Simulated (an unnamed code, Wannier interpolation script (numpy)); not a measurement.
# Spin Hall response of 1T PdTe2 monolayer, part 2 of 2

Wanted: a Wannier model of 1T PdTe2 monolayer with spin–orbit coupling and its spin Hall conductivity.

unnamed code; PBE, plane waves, spinors with spin–orbit coupling; Wannier interpolation.

So far. Step 4 (Self-consistent run): The run, held to time reversal, converged; its Fermi energy lies at 1.28 eV on this program's zero. Step 5 (Topological invariants): The Z₂ index is 0: no edge states are protected by time reversal. But these bands overlap the next ones in energy by 0.05 eV, so the system conducts: the index belongs to the lowest 50 bands, and no quantised response follows.

### Step 6. The Wannier set

Level of this step: PBE plane-wave DFT on spinors with spin-orbit coupling, PAW potentials; Wannier functions (unnamed code).

Hall sums need up to millions of k-points, far too many to solve directly. Wannier functions carry the Hamiltonian from a coarse mesh to any point. States in the frozen window are kept exactly on the mesh, and the wide outer window gives the s and p orbitals states to project on.

Trial orbitals: Pd 5s, Pd 4d, Te 5s and Te 5p (28 spinor functions). The windows are counted from the Fermi energy of the run before: outer to 10.0 eV above it, frozen to 2.9 eV.

File input.yaml:

```yaml
crystal:
  lattice:
    - [4.0299829875, 0.0, 0.0]
    - [-2.0149914937, 3.490067644, 0.0]
    - [0.0, 0.0, 16.2]
  atoms:
    - { symbol: Pd, position: [0.0, 0.0, 0.5] }
    - { symbol: Te, position: [0.3333333333, 0.6666666667, 0.5850391922] }
    - { symbol: Te, position: [0.6666666667, 0.3333333333, 0.4149608078] }
kpoints:
  mp_grid: { grid: [6, 6, 1] }
scf:
  occupations: { method: fermi_dirac, width: 0.05 }
  n_extra_bands: 8
  max_iter: 120
hamiltonian:
  xc: pbe
magnetization:
  noncollinear: true
  spin_orbit: true
checkpoint:
  read: ck
output:
  wannier:
    kmesh: [4, 4, 1]
    projections:
      - { species: Pd, l: s, shell: 5 }
      - { species: Pd, l: d, shell: 4 }
      - { species: Te, l: s, shell: 5 }
      - { species: Te, l: p, shell: 5 }
    seedname: w
    disentanglement: { window: [-11.75, 11.28], frozen_window: [-11.75, 4.22] }
```

The run is started by

```sh
> dft run input.yaml --threads 4 --pin off --max-ram 10240MiB --backend cpu --events-out ev --progress --plain --runs-dir out
```

Numbers of over 12 decimals in the logs are rounded to 6 here.

Output:

```text
Pd: the file doesn't list 5s, so it is added from the neutral free atom; the dataset's partial waves leave at most 7.1e-5 of an orbital's norm unspanned inside its sphere
[...]
Crystal: 3 atoms, lattice volume = 227.852 Å³
Basis set: ecut = 420 eV, 4471 PW (Γ)
Bands: 58, of which v1, the nominal top of the filled ones, is band 50 counted from 1 (49 counted from 0)
Symmetry: 12 space group operations + 12 with time reversal
[...]
k-points: 7 of 36
Projection manifold: j_resolved (fully-relativistic pseudo-atomic orbitals)
[...]
SCF iter   3: F=-20940.981249 eV  HF=-20940.981249 eV  |F-HF|=3.20e-10  |Δ(HF+E_count)|=   3.62e-9  Δρ=1.10e-6  dr2=3.37e-9  dr2_m=0.00e0 (ungated)  ethr=3.88e-11  |M|=0.00e0 ∫|m|=0.00e0 μB  |m|>n=0.0e0 m-floor=0.0e0 τ_xc=0.0e0  ⟨swp⟩=1.0  Hψ=587  notcnv=0
SCF 1 converged in 3 iterations: F = -20940.981249 eV  dr2 = 3.37e-9
[...]
WARN: eigensolver did not converge (k=0): 4 band(s) unlocked after 20 sweeps at ethr=2.13e-12 eV (storage-precision floor; scheduled 1.00e-12 eV) (lowest unlocked band 54, counted from 0; max residual 1.33e-3 eV among the unlocked bands, 1.33e-3 eV over every band; other slots of this pass that fall short are told together in one closing line; warning suppressed until the next SCF loop or pass starts)
WARN: eigensolver did not converge in 7 slots of this pass, the one above among them; of largest residual over every band (k=3): 4 band(s) unlocked (lowest unlocked band 54, counted from 0; max residual 1.72e-2 eV among the unlocked bands, 1.72e-2 eV over every band); of lowest unlocked band (k=0): band 54
the Wannier pass solved 7 of the 16 points of its mesh, and has the states at the others by symmetry: states obtained by the crystal's operations at points that were solved too leave a residual of 1.23e-10 eV (read by the count's bands and the next), within 1.11e-5 eV
[...]
SCF converged after 3 iterations
Magnetization: |M| = 0.0000 μB,  M = (+0.0000, +0.0000, +0.0000) μB
Absolute magnetization: 0.0000 μB (∫|m|)
  site 0: m = (+0.0000, +0.0000, +0.0000) μB, |m| = 0.0000 μB  (R = 1.12 Å)
  site 1: m = (+0.0000, +0.0000, +0.0000) μB, |m| = 0.0000 μB  (R = 1.12 Å)
  site 2: m = (+0.0000, +0.0000, +0.0000) μB, |m| = 0.0000 μB  (R = 1.12 Å)
Free energy (F): -20940.981249 eV
[...]
Internal energy: -20940.972667 eV  (E = F + TS)
E sigma→0 (E₀):  -20940.976958 eV
Entropy (-TS):   -0.008582 eV (-2.861 meV/atom)
Fermi energy:    1.283765 eV
[...]
--- Band table (eV; the first three rows and the last of 7) ---
  k-point 0: bands = [... 46 lower, 0.8545, 0.8545, 1.2793, 1.2793, 2.3729, 2.3729, 2.8129, 2.8129, ... 4 higher]
  k-point 1: bands = [... 46 lower, 0.4121, 0.4121, 0.8246, 0.8246, 1.4545, 1.4545, 2.4571, 2.4571, ... 4 higher]
  k-point 2: bands = [... 46 lower, -0.5923, -0.5923, 0.0000, 0.0000, 1.5867, 1.5867, 2.4397, 2.4397, ... 4 higher]
  k-point 6: bands = [... 46 lower, -1.0687, -1.0687, -0.9842, -0.9842, 1.4743, 1.4743, 1.6194, 1.6194, ... 4 higher]
```

Elapsed: 32 s, on 4 threads of Arm Neoverse V2, shared host; peak memory 1.3 GiB; 2.1 min of CPU time.

The run warns that some states missed the solver's threshold; the test on the path below shows whether that reached the model.

The run wrote the overlaps, projections and energies for the next step.

### Step 7. Sums over the zone

The spin Berry curvature peaks sharply where spin–orbit coupling splits states near the Fermi energy, so the sum is repeated on finer meshes, and a temperature smooths the occupation step.

A script picks the subspace from the projections, lowers the spread by a short descent, and takes spin and orbital operators from the orthonormalised projections. Pairs of states closer than 0.02 eV are damped in the spin and orbital sums (the key broadening serves the optics alone). Meshes are rounded to multiples of the Wannier mesh, and the results are averaged over the point group, which imposes its zeros and equalities. The tops of the windows are set anew from the energies on the Wannier mesh. The cell holds 16.2 Å along the normal, vacuum included. Logs give S/cm of that cell; tables and results give the sheet's conductance, and components with a current or field along the normal have no meaning.

File berry.in:

```
seed = w
model = projections
fermi_energy = 1.28370
temperature = 300
threads = 4
electrons = 22
meshes = 48 48 1  100 100 1  152 152 1
reduce_mesh = true
outer_window = -11.75 10.66
frozen_window = -11.75 4.28
subspace_iterations = 15
spread_steps = 150
start = atomic
broadening = 0.2
bands_file = bands.tsv
path = 0 0 0  0.5 -0 -0  0.33333333 0.33333333 0  0 0 0
check_window = 1.5
```

The run is started by

```sh
> python berry.py berry.in
```

Output:

```text
Wannier interpolation of Berry-phase quantities

 bands 80, functions 28, k-points 16 (4 4 1), neighbours 8
 states in the outer window: 48 to 50; frozen: 26 to 26
 subspace: Omega_I = 38.3773 A^2 after 15 iterations; least singular value of the projections 3.25e-01; spread descent 85 steps; share on the trial orbitals 0.9814
 total spread 46.6555 A^2
   n      centre (A)                     spread (A^2)
   1    0.0000    0.0000    8.1000     3.9503
   2    0.0000    0.0000    8.1000     3.9503
   3    0.0000    0.0000    8.1000     0.8587
   4    0.0000    0.0000    8.1000     0.8587
   5    0.0000    0.0000    8.1000     0.8634
   6    0.0000    0.0000    8.1000     0.8634
[...]
sums are averaged over 24 operations of the point group (12 with time reversal)
 Fermi level of the model for 22 electrons at 300 K: 1.2213 eV (-62 meV from the typed one)

 bands on the path within 1.5 eV of the Fermi level: miss against the run's own, r.m.s. 51.3 meV, largest 149 meV (558 levels)
 model ready after 2 s

 anomalous Hall conductivity at the Fermi level (S/cm)
   mesh            T = 0: yz          zx          xy    |  T: yz          zx          xy       seconds   points summed
   48   48    1          0.0         0.0         0.0  |         0.0         0.0         0.0       0.8      2304
  100  100    1          0.0         0.0         0.0  |         0.0         0.0         0.0       0.4      1040
  152  152    1          0.0         0.0         0.0  |         0.0         0.0         0.0       0.8      2240
 mesh 48 48 1: spin Hall z:xy x:yz y:zx     -21.8       4.3      10.1; orbital    -521.4    -102.6    -223.3; Nernst   0.000   0.000   0.000
 mesh 100 100 1: spin Hall z:xy x:yz y:zx     -16.4       4.4      10.4; orbital    -503.2    -102.4    -219.1; Nernst   0.000   0.000   0.000
 mesh 152 152 1: spin Hall z:xy x:yz y:zx     -16.4       4.4      10.4; orbital    -503.1    -102.4    -219.1; Nernst   0.000   0.000   0.000
 largest part removed by the averaging on the shifted mesh 48 48 1 (noise of model and mesh): ahc 1, shc 4, ohc 148

 at the Fermi level, T = 300 K: states below 22.000, density of states 0.788 /eV a cell
[...]
plasma energies xx yy zz (eV):    0.759    0.759    0.000
[...]
spin Hall conductivity ((hbar/e) S/cm); rows current, columns field
   x       -11.9        0.0        0.0
             0.0       11.9        4.4
             0.0      -10.4        0.0
   y         0.0       11.9       -4.4
            11.9        0.0        0.0
            10.4        0.0        0.0
   z         0.0      -16.4        0.0
            16.4        0.0        0.0
             0.0        0.0        0.0
 orbital (atom-centred) Hall conductivity ((hbar/e) S/cm); rows current, columns field
   x       -16.6        0.0        0.0
             0.0       16.6     -102.4
             0.0      219.1        0.0
   y         0.0       16.6      102.4
            16.6        0.0        0.0
          -219.1        0.0        0.0
   z         0.0     -503.1        0.0
           503.1        0.0        0.0
             0.0        0.0        0.0
[...]
done after 4 s
```

It took 4.1 s on 4 threads; peak memory 0.12 GiB; 10 s of CPU time.

The model misses the run's bands near the Fermi energy by more than 50 meV r.m.s. or 400 meV, so its sums are not taken as properties.

Numbers from this step:

- least singular value of the projections: 0.3246
- miss along the path near the Fermi energy, r.m.s.: 0.05130 eV
- miss along the path near the Fermi energy, largest: 0.1494 eV

### Step 8. Summary of results

| Property | Result |
| --- | --- |
| Hall conductivities | none obtained |

**Reading.** No Hall value is taken from this chain: the model missed its limits, as told above.

[Logs and program files are shortened in this print: banners, set-up blocks, solver, clock and traceback lines can be left out without a mark of their own.]

[Logs are printed without paths, hosts, clocks, repeated set-up lines and the standing remarks that a program may print on its own settings, such as how far it seeks lower states.]

[Hosts, paths, dates, database ids (printed as entryN), source tags and the programs' standing remarks are cut or masked in the printed files.]

[Where a cell is said to come from a database of computed structures, the database is the Materials Project.]

[Lattice constants of own cells that a recipe calls measured were typed without a cited source.]
